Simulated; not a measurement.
# Simulated STM of Al(110) with every second atom of each close-packed row removed

What would an STM show on Al(110) with every second atom of each close-packed row removed at several biases?

Program: an electronic-structure code. Level of theory: plane-wave DFT, PBE, built-in PAW, in the first sound run; inputs show where later runs differ. Results are calculated unless marked as measured.

## Step 1: Set-up

The cell holds 9 atoms: 9 Al. Cell: a = 4.050 Å, b = 5.728 Å, c = 22.728 Å, α = 90.0°, β = 90.0°, γ = 90.0°. Vacuum lies along c.

## Step 2: Relaxing the slab

The structure is relaxed first, because levels and dipoles at a surface follow the positions of the outer atoms.

Input file input.yaml:

```yaml
crystal:
  lattice:
    - [4.05, 0.0, 0.0]
    - [0.0, 5.7275649276, 0.0]
    - [0.0, 0.0, 22.7275649276]
  atoms:
    - { symbol: Al, position: [0.0, 0.0, 0.3739951916] }
    - { symbol: Al, position: [0.0, 0.5, 0.3739951916] }
    - { symbol: Al, position: [0.5, 0.25, 0.4369975958] }
    - { symbol: Al, position: [0.5, 0.75, 0.4369975958] }
    - { symbol: Al, position: [0.0, 0.0, 0.5] }
    - { symbol: Al, position: [0.0, 0.5, 0.5] }
    - { symbol: Al, position: [0.5, 0.25, 0.5630024042] }
    - { symbol: Al, position: [0.5, 0.75, 0.5630024042] }
    - { symbol: Al, position: [0.0, 0.0, 0.6260048084] }
kpoints:
  mp_grid: { grid: [7, 5, 1] }
hamiltonian:
  xc: pbe
scf:
  occupations: { method: fermi_dirac, width: 0.1 }
  convergence: { dr2_threshold: 1.0e-08 }
efield:
  axis: 3
  dipole_correction: true
  ramp_position: 0.97
  ramp_width: 0.06
relax:
  f_tol: 0.015
  max_steps: 90
  constraints: [{ sites: [0, 1, 2, 3] }]
output:
  write_potential: true
  write_density: true
  volumetric_format: npy
```

Launch:

```sh
> dft run input.yaml --threads 2 --pin off --max-ram 3072MiB --backend cpu --events-out ev --progress --plain --runs-dir out
```

Numbers of over 12 decimals in the logs are rounded to 6 here.

What it wrote:

```text
Engine: dft, aarch64-unknown-linux-gnu
Pseudopotentials: kind: paw
Pseudopotential: Al, paw, valence charge 3, recommended cutoff 420 eV (normal), Al.paw
Functional definition: PBE
  parameter kappa = 0.804
  parameter beta = 0.066725
  exchange = pbe_x(kappa = kappa, mu = beta*pi^2/3)
  correlation = pbe_c(beta = beta)
Crystal: 9 atoms, lattice volume = 527.203 Å³
Basis set: ecut = 420 eV, 10369 PW (Γ), exchange–correlation on 60×80×320 points (8 copies of the dense FFT grid, shifted against one another)
Bands: 23, of which v1, the nominal top of the filled ones, is band 14 counted from 1 (13 counted from 0)
Symmetry: 4 space group operations
Space group: Pmm2 (ITA 25), of the structure as read, at distance tolerance 8.1e-5 Å
k-points: 12 of 35
Non-local potential: Al, projectors of the file, l = 0: 2, l = 1: 2, l = 2: 1
PAW form: soft (Blöchl's): semilocal exchange-correlation on the pseudo side does not see the compensation charge
PAW one-centre angular grid: Al, 110 points (default); XC on 64 Gauss nodes
Initial density: superposition of atomic densities (neutral atoms: chi_scale 0, normalization atom), corrected by the library's trained network
Initial wavefunctions: pseudopotential atomic-orbital guess
Functional: x = pbe(κ = 0.804, μ = 0.219515), c = pbe(β = 0.066725)
SCF iter   1: F=—  HF=-4834.554987 eV  |F-HF|=—  |Δ(HF+E_count)|=         —  Δρ=1.42e-3  dr2=1.03e-1  ethr=1.77e-3  p=0.006 e·Å  D=1.98e-3 V/Å  ΔV_dip=-0.04 eV  dr2_dipole=4.52e-2  V_vac-E_F(+/−)=4.05/4.09 eV  ⟨swp⟩=9.0  Hψ=1903  notcnv=0
efield: sawtooth ramp at fractional position 0.9700 (set: `efield.ramp_position`, or a place that a band, a saddle search or an elastic batch's reference lends), width 0.0600; the density the first Hamiltonian is built on has a dipole p = 0.006 e·Å; the dipole correction subtracts the counter field D = 1.98e-3 V/Å, which shifts the + side's vacuum level by -0.04 eV against the − side's; the planar-averaged density in the ramp window peaks in size at 8.6e-6 e/Å³
preconditioner: auto → LDOS  [metal: Δε(μ)=0.080 eV  Ē_g=5.901 eV  σ=0.100 eV  W_gap=0.20  n_scr=40 (ndim 8)  ℏωp=8.4 eV  f_vac=0.555  D(μ)=3.97/eV (n_scr^D=14)  β→1.0]
SCF iter   2: F=—  HF=-4834.549937 eV  |F-HF|=—  |Δ(HF+E_count)|=   5.05e-3  Δρ=5.39e-4  dr2=8.48e-3  ethr=3.81e-4  p=-0.029 e·Å  D=-9.80e-3 V/Å  ΔV_dip=0.22 eV  dr2_dipole=3.05e-3  V_vac-E_F(+/−)=4.29/4.07 eV  ⟨swp⟩=1.9  Hψ=391  notcnv=0
SCF iter   3: F=—  HF=-4834.550173 eV  |F-HF|=—  |Δ(HF+E_count)|=   2.36e-4  Δρ=1.12e-4  dr2=1.35e-4  ethr=3.14e-5  p=-0.023 e·Å  D=-7.72e-3 V/Å  ΔV_dip=0.18 eV  dr2_dipole=2.96e-5  V_vac-E_F(+/−)=4.26/4.09 eV  ⟨swp⟩=2.1  Hψ=399  notcnv=0
SCF iter   4: F=—  HF=-4834.550250 eV  |F-HF|=—  |Δ(HF+E_count)|=   7.75e-5  Δρ=2.68e-5  dr2=1.20e-5  ethr=5.01e-7  p=-0.024 e·Å  D=-8.23e-3 V/Å  ΔV_dip=0.19 eV  dr2_dipole=1.88e-6  V_vac-E_F(+/−)=4.28/4.09 eV  ⟨swp⟩=2.3  Hψ=472  notcnv=0
SCF iter   5: F=—  HF=-4834.550587 eV  |F-HF|=—  |Δ(HF+E_count)|=   3.37e-4  Δρ=7.47e-6  dr2=7.68e-7  ethr=4.44e-8  p=-0.024 e·Å  D=-8.30e-3 V/Å  ΔV_dip=0.19 eV  dr2_dipole=1.63e-9  V_vac-E_F(+/−)=4.28/4.09 eV  ⟨swp⟩=2.7  Hψ=472  notcnv=0
SCF iter   6: F=—  HF=-4834.550597 eV  |F-HF|=—  |Δ(HF+E_count)|=   1.02e-5  Δρ=1.61e-6  dr2=2.89e-8  ethr=2.85e-9  p=-0.024 e·Å  D=-8.33e-3 V/Å  ΔV_dip=0.19 eV  dr2_dipole=1.52e-10  V_vac-E_F(+/−)=4.28/4.09 eV  ⟨swp⟩=2.5  Hψ=471  notcnv=0
SCF iter   7: F=-4834.550597 eV  HF=-4834.550597 eV  |F-HF|=8.78e-9  |Δ(HF+E_count)|=   6.72e-8  Δρ=4.65e-7  dr2=3.45e-9  ethr=3.70e-11  p=-0.024 e·Å  D=-8.34e-3 V/Å  ΔV_dip=0.19 eV  dr2_dipole=1.13e-10  V_vac-E_F(+/−)=4.28/4.09 eV  ⟨swp⟩=10.3  Hψ=1855  notcnv=0
SCF 1 converged in 7 iterations: F = -4834.550597 eV  dr2 = 3.45e-9
  greatest PAW one-centre occupation: 0.531 electrons in one spin orbital (limit 2), on the Al atom at site 8 (counted from 0), in its partial waves of l = 0
relax step   1: F+E_penalty+E_count = -4834.55059725 eV  Δ(F+E_penalty+E_count) = +0.000e0 eV  max|allowed force component| = 3.606e-1 eV/Å  Δτ_max = 0.0000 Å  (7 SCF iters, accepted)
Initial density: handed on by an earlier stage of this run
Initial wavefunctions: those handed on with the density
iter 1 solved again at ethr=1.34e-4 eV; its pass at ethr=3.10e-3 eV (dr2=3.62e-2 eV) is discarded
SCF iter   1: F=—  HF=-4834.600325 eV  |F-HF|=—  |Δ(HF+E_count)|=         —  Δρ=1.15e-3  dr2=4.52e-2  ethr=1.34e-4  p=-0.024 e·Å  D=-8.34e-3 V/Å  ΔV_dip=0.19 eV  dr2_dipole=8.20e-3  V_vac-E_F(+/−)=4.30/4.11 eV  ⟨swp⟩=1.6  Hψ=1239  notcnv=0
efield: sawtooth ramp at fractional position 0.9700 (set: `efield.ramp_position`, or a place that a band, a saddle search or an elastic batch's reference lends), width 0.0600; the density the first Hamiltonian is built on has a dipole p = -0.024 e·Å; the dipole correction subtracts the counter field D = -8.34e-3 V/Å, which shifts the + side's vacuum level by +0.19 eV against the − side's; the planar-averaged density in the ramp window peaks in size at 1.2e-7 e/Å³
eigensolver tolerance schedule calibrated: the retry pair's looser diagonalisation under-reported the residual by θ = 0.20 (0.14/decade); ethr = c·dr2/N_el runs at the constant in force after the calibration composes with the one it found (an armed cap, an earlier calibration), c = 4.8e-2
preconditioner: auto → LDOS  [metal: Δε(μ)=0.036 eV  Ē_g=5.926 eV  σ=0.100 eV  W_gap=0.09  n_scr=40 (ndim 8)  ℏωp=8.4 eV  f_vac=0.559  D(μ)=4.14/eV (n_scr^D=14)  β→1.0]
SCF iter   2: F=—  HF=-4834.594135 eV  |F-HF|=—  |Δ(HF+E_count)|=   6.19e-3  Δρ=5.38e-4  dr2=4.68e-3  ethr=7.96e-5  p=-0.028 e·Å  D=-9.57e-3 V/Å  ΔV_dip=0.22 eV  dr2_dipole=1.95e-4  V_vac-E_F(+/−)=4.29/4.07 eV  ⟨swp⟩=2.2  Hψ=419  notcnv=0
SCF iter   3: F=—  HF=-4834.594088 eV  |F-HF|=—  |Δ(HF+E_count)|=   4.72e-5  Δρ=1.18e-4  dr2=3.46e-4  ethr=8.25e-6  p=-0.028 e·Å  D=-9.66e-3 V/Å  ΔV_dip=0.22 eV  dr2_dipole=3.77e-5  V_vac-E_F(+/−)=4.29/4.07 eV  ⟨swp⟩=2.0  Hψ=430  notcnv=0
SCF iter   4: F=—  HF=-4834.594062 eV  |F-HF|=—  |Δ(HF+E_count)|=   2.57e-5  Δρ=2.60e-5  dr2=2.42e-5  ethr=6.09e-7  p=-0.028 e·Å  D=-9.66e-3 V/Å  ΔV_dip=0.22 eV  dr2_dipole=4.43e-6  V_vac-E_F(+/−)=4.29/4.07 eV  ⟨swp⟩=2.1  Hψ=463  notcnv=0
SCF iter   5: F=—  HF=-4834.594257 eV  |F-HF|=—  |Δ(HF+E_count)|=   1.95e-4  Δρ=6.10e-6  dr2=6.90e-7  ethr=4.26e-8  p=-0.028 e·Å  D=-9.69e-3 V/Å  ΔV_dip=0.22 eV  dr2_dipole=1.05e-7  V_vac-E_F(+/−)=4.29/4.07 eV  ⟨swp⟩=2.9  Hψ=456  notcnv=0
[...]
SCF iter   3: F=—  HF=-4834.600542 eV  |F-HF|=—  |Δ(HF+E_count)|=   6.52e-5  Δρ=6.17e-5  dr2=1.23e-4  ethr=6.29e-6  p=-0.029 e·Å  D=-9.89e-3 V/Å  ΔV_dip=0.22 eV  dr2_dipole=1.92e-5  V_vac-E_F(+/−)=4.27/4.05 eV  ⟨swp⟩=2.6  Hψ=428  notcnv=0
SCF iter   4: F=—  HF=-4834.600534 eV  |F-HF|=—  |Δ(HF+E_count)|=   8.19e-6  Δρ=1.42e-5  dr2=4.70e-6  ethr=4.55e-7  p=-0.029 e·Å  D=-9.87e-3 V/Å  ΔV_dip=0.22 eV  dr2_dipole=5.25e-7  V_vac-E_F(+/−)=4.27/4.04 eV  ⟨swp⟩=2.6  Hψ=459  notcnv=0
SCF iter   5: F=—  HF=-4834.600706 eV  |F-HF|=—  |Δ(HF+E_count)|=   1.72e-4  Δρ=4.63e-6  dr2=3.81e-7  ethr=1.74e-8  p=-0.029 e·Å  D=-9.85e-3 V/Å  ΔV_dip=0.22 eV  dr2_dipole=7.10e-9  V_vac-E_F(+/−)=4.26/4.04 eV  ⟨swp⟩=2.8  Hψ=493  notcnv=0
SCF iter   6: F=—  HF=-4834.600706 eV  |F-HF|=—  |Δ(HF+E_count)|=   1.46e-7  Δρ=1.51e-6  dr2=3.78e-8  ethr=1.41e-9  p=-0.029 e·Å  D=-9.83e-3 V/Å  ΔV_dip=0.22 eV  dr2_dipole=3.48e-9  V_vac-E_F(+/−)=4.26/4.04 eV  ⟨swp⟩=2.6  Hψ=459  notcnv=0
SCF iter   7: F=-4834.600706 eV  HF=-4834.600706 eV  |F-HF|=8.77e-9  |Δ(HF+E_count)|=   4.51e-8  Δρ=4.06e-7  dr2=2.04e-9  ethr=3.70e-11  p=-0.029 e·Å  D=-9.83e-3 V/Å  ΔV_dip=0.22 eV  dr2_dipole=1.02e-10  V_vac-E_F(+/−)=4.26/4.04 eV  ⟨swp⟩=10.0  Hψ=1772  notcnv=0
SCF 3 converged in 7 iterations: F = -4834.600706 eV  dr2 = 2.04e-9
  greatest PAW one-centre occupation: 0.518 electrons in one spin orbital (limit 2), on the Al atom at site 8 (counted from 0), in its partial waves of l = 0
relax step   3: F+E_penalty+E_count = -4834.60070597 eV  Δ(F+E_penalty+E_count) = -6.439e-3 eV  max|allowed force component| = 2.020e-2 eV/Å  Δτ_max = 0.0581 Å  (7 SCF iters, accepted)
SCF iter   1: F=—  HF=-4834.600687 eV  |F-HF|=—  |Δ(HF+E_count)|=         —  Δρ=1.22e-4  dr2=7.07e-4  ethr=1.61e-5  p=-0.029 e·Å  D=-9.83e-3 V/Å  ΔV_dip=0.22 eV  dr2_dipole=1.30e-4  V_vac-E_F(+/−)=4.27/4.04 eV  ⟨swp⟩=2.1  Hψ=747  notcnv=0
efield: sawtooth ramp at fractional position 0.9700 (set: `efield.ramp_position`, or a place that a band, a saddle search or an elastic batch's reference lends), width 0.0600; the density the first Hamiltonian is built on has a dipole p = -0.029 e·Å; the dipole correction subtracts the counter field D = -9.83e-3 V/Å, which shifts the + side's vacuum level by +0.22 eV against the − side's; the planar-averaged density in the ramp window peaks in size at 2.0e-7 e/Å³
preconditioner: auto → LDOS  [metal: Δε(μ)=0.041 eV  Ē_g=5.936 eV  σ=0.100 eV  W_gap=0.10  n_scr=40 (ndim 8)  ℏωp=8.4 eV  f_vac=0.561  D(μ)=4.13/eV (n_scr^D=14)  β→1.0]
SCF iter   2: F=—  HF=-4834.600604 eV  |F-HF|=—  |Δ(HF+E_count)|=   8.34e-5  Δρ=5.11e-5  dr2=3.67e-5  ethr=2.62e-6  p=-0.028 e·Å  D=-9.75e-3 V/Å  ΔV_dip=0.22 eV  dr2_dipole=3.94e-7  V_vac-E_F(+/−)=4.26/4.04 eV  ⟨swp⟩=1.5  Hψ=426  notcnv=0
SCF iter   3: F=—  HF=-4834.600777 eV  |F-HF|=—  |Δ(HF+E_count)|=   1.73e-4  Δρ=1.21e-5  dr2=6.00e-6  ethr=1.36e-7  p=-0.028 e·Å  D=-9.74e-3 V/Å  ΔV_dip=0.22 eV  dr2_dipole=5.34e-7  V_vac-E_F(+/−)=4.26/4.04 eV  ⟨swp⟩=2.2  Hψ=435  notcnv=0
SCF iter   4: F=—  HF=-4834.600785 eV  |F-HF|=—  |Δ(HF+E_count)|=   8.15e-6  Δρ=3.50e-6  dr2=5.22e-7  ethr=2.22e-8  p=-0.028 e·Å  D=-9.75e-3 V/Å  ΔV_dip=0.22 eV  dr2_dipole=6.94e-8  V_vac-E_F(+/−)=4.26/4.04 eV  ⟨swp⟩=1.5  Hψ=342  notcnv=0
SCF iter   5: F=-4834.600786 eV  HF=-4834.600786 eV  |F-HF|=1.79e-8  |Δ(HF+E_count)|=   1.23e-7  Δρ=6.71e-7  dr2=8.45e-9  ethr=3.70e-11  p=-0.028 e·Å  D=-9.75e-3 V/Å  ΔV_dip=0.22 eV  dr2_dipole=1.40e-9  V_vac-E_F(+/−)=4.26/4.04 eV  ⟨swp⟩=8.7  Hψ=1997  notcnv=0
SCF 4 converged in 5 iterations: F = -4834.600786 eV  dr2 = 8.45e-9
  greatest PAW one-centre occupation: 0.519 electrons in one spin orbital (limit 2), on the Al atom at site 8 (counted from 0), in its partial waves of l = 0
relax step   4: F+E_penalty+E_count = -4834.60078556 eV  Δ(F+E_penalty+E_count) = -7.959e-5 eV  max|allowed force component| = 6.851e-3 eV/Å  Δτ_max = 0.0077 Å  (5 SCF iters, accepted)
NSCF: frozen V_eff on 12 k-points
the band table was solved once a step of the walk had ended and its energy, with any forces and stress, was formed, with the checks that follow a solve (1913 applications of the Hamiltonian). They found nothing against the state; the energy, forces and stress were not computed again (output.eigenvalues in the input reference)
WARN: The output density's exchange-correlation potential varies sharply where the density is thin. Do not read a vacuum level from v_tot or v_xc, or from such a field of the output density. On a cell that repeats whose density bears no net charge and no dipole along the vacuum's axis use v_es (v_loc + v_h of the components); under efield.dipole_correction with no amplitude use v_es + v_field, which holds any externa [...]
SCF converged after 5 iterations
Free energy (F): -4834.600786 eV
Harris-Foulkes:  -4834.600786 eV  (|F-HF|=1.79e-8)
Internal energy: -4834.469552 eV  (E = F + TS)
E sigma→0 (E₀):  -4834.535169 eV
Entropy (-TS):   -0.131234 eV (-14.582 meV/atom)
Fermi energy:    -0.700865 eV
Dipole field:    D = -0.009718 V/Å  (p = -0.028313 e·Å, saw-weighted, corrected)
Work function:   Φ+ = 4.2627 eV   Φ− = 4.0418 eV
Levels:          The Fermi level and band energies are counted from a zero that moves with the ramp; work functions are not
--- Per-component energies (eV) ---
  E_band       = -124.708677
  E_kinetic    = 189.307887
  E_local      = -5276.429149  (includes V_loc(G=0)·N_el)
  E_nonlocal   = 95.424663
  E_hartree    = 2574.072646
  E_xc         = -348.612890
  E_vxc        = -248.425721  (∫ρ·V_xc dr)
  E_paw        = -4205.576162  (= ΣΔE_a)
  E_vpaw       = -32.647417  (= ΣTr[D̂ρ^β])
  E_aug_tail   = -0.000019  (compensation charges beyond the density's cutoff)
  E_efield     = 0.000138  (sawtooth field / dipole correction)
  E_vefield    = -0.086497  (∫n·V_field dr)
  E_ewald      = 2137.343335
  E_smearing   = -0.131234  (= −TS)
  E_closure    = 0.000000  (closes the sum)
  Σ components = -4834.600786   (vs F -4834.600786, Δ=0.00e0)
--- Forces (eV/Å), atoms counted from 1 ---
  atom   1  Al     0.00000000     0.00000000     0.15890917
  atom   2  Al     0.00000000     0.00000000     0.27308266
  atom   3  Al     0.00000000     0.07964917    -0.22520641
  atom   4  Al     0.00000000    -0.07964917    -0.22520641
  atom   5  Al     0.00000000     0.00000000     0.00685054
  atom   6  Al     0.00000000     0.00000000     0.00349127
  atom   7  Al     0.00000000    -0.00046267     0.00343420
  atom   8  Al     0.00000000     0.00046267     0.00343420
  atom   9  Al     0.00000000     0.00000000     0.00118854
  max |Σ_I F_I| component: 2.22e-5 eV/Å
--- Band table (eV; the first three rows and the last of 12) ---
  k-point 0: bands = [... 10 lower, -1.5284, -1.1202, -0.9464, -0.6929, 0.5763, 1.1551, 1.3405, 1.4702, ... 5 higher]
  k-point 1: bands = [... 10 lower, -1.2527, -0.8166, -0.7373, -0.2541, -0.1580, 0.5800, 1.0029, 1.4290, ... 5 higher]
  k-point 2: bands = [... 10 lower, -1.3469, -0.8742, -0.3709, -0.2580, -0.1946, 0.2121, 0.5263, 0.6762, ... 5 higher]
  k-point 11: bands = [... 10 lower, -2.5301, -1.5605, -1.3701, -0.7297, 0.1547, 0.3478, 0.7680, 1.2125, ... 5 higher]
--- Relaxed structure (4 steps of the walk, 4 accepted, 0 SCFs on fresh bases) ---
  F+E_penalty+E_count = -4834.60078556 eV   max|allowed force component| = 6.851e-3 eV/Å
  atoms:
    - { symbol: Al, position: [0.0, 0.0, 0.373995] }
    - { symbol: Al, position: [0.0, 0.500000, 0.373995] }
    - { symbol: Al, position: [0.500000, 0.250000, 0.436998] }
    - { symbol: Al, position: [0.500000, 0.750000, 0.436998] }
    - { symbol: Al, position: [0.0, -4.054134854221291e-19, 0.498160] }
    - { symbol: Al, position: [0.0, 0.500000, 0.501844] }
    - { symbol: Al, position: [0.500000, 0.258221, 0.564545] }
    - { symbol: Al, position: [0.500000, 0.741779, 0.564545] }
    - { symbol: Al, position: [0.0, -1.7721448429686676e-18, 0.617960] }
```

The job ended after 45 s (2 threads of Arm Neoverse N1, shared host; peak memory 0.6 GiB).

Relaxation path:

```csv
step,energy less that of the first step (eV),largest force component (eV/Å)
1,0.0000,0.3606
2,-0.0437,0.1320
3,-0.0501,0.0202
4,-0.0502,0.0069
```

Forces are held to the 4 operations that the run works with; a distortion that breaks them can't arise in this run.

The atoms that moved most (Å):

```csv
atom,dx,dy,dz,length
Al9,0.000,0.000,-0.183,0.183
Al8,0.000,-0.047,0.035,0.059
Al7,0.000,0.047,0.035,0.059
Al6,0.000,0.000,0.042,0.042
Al5,0.000,0.000,-0.042,0.042
```

This step gave:

- energy at zero smearing: -4834.5352 eV
- work function, upper face: 4.263 eV
- work function, lower face: 4.042 eV
- dipole along the normal: -0.02831 e·Å
- step between the vacuum levels: 0.2209 eV

The relaxation took 4 steps and lowered the energy by 0.050 eV; the largest force on the free atoms ends at 0.0069 eV/Å.

The work function of the upper face is 4.26 eV.

(Continued in part 2 of 3.)

[Logs are printed without paths, hosts, clocks, repeated set-up lines and the standing remarks that a program may print on its own settings, such as how far it seeks lower states.]

[Hosts, paths, dates, database ids (printed as entryN), source tags and the programs' standing remarks are cut or masked in the printed files.]
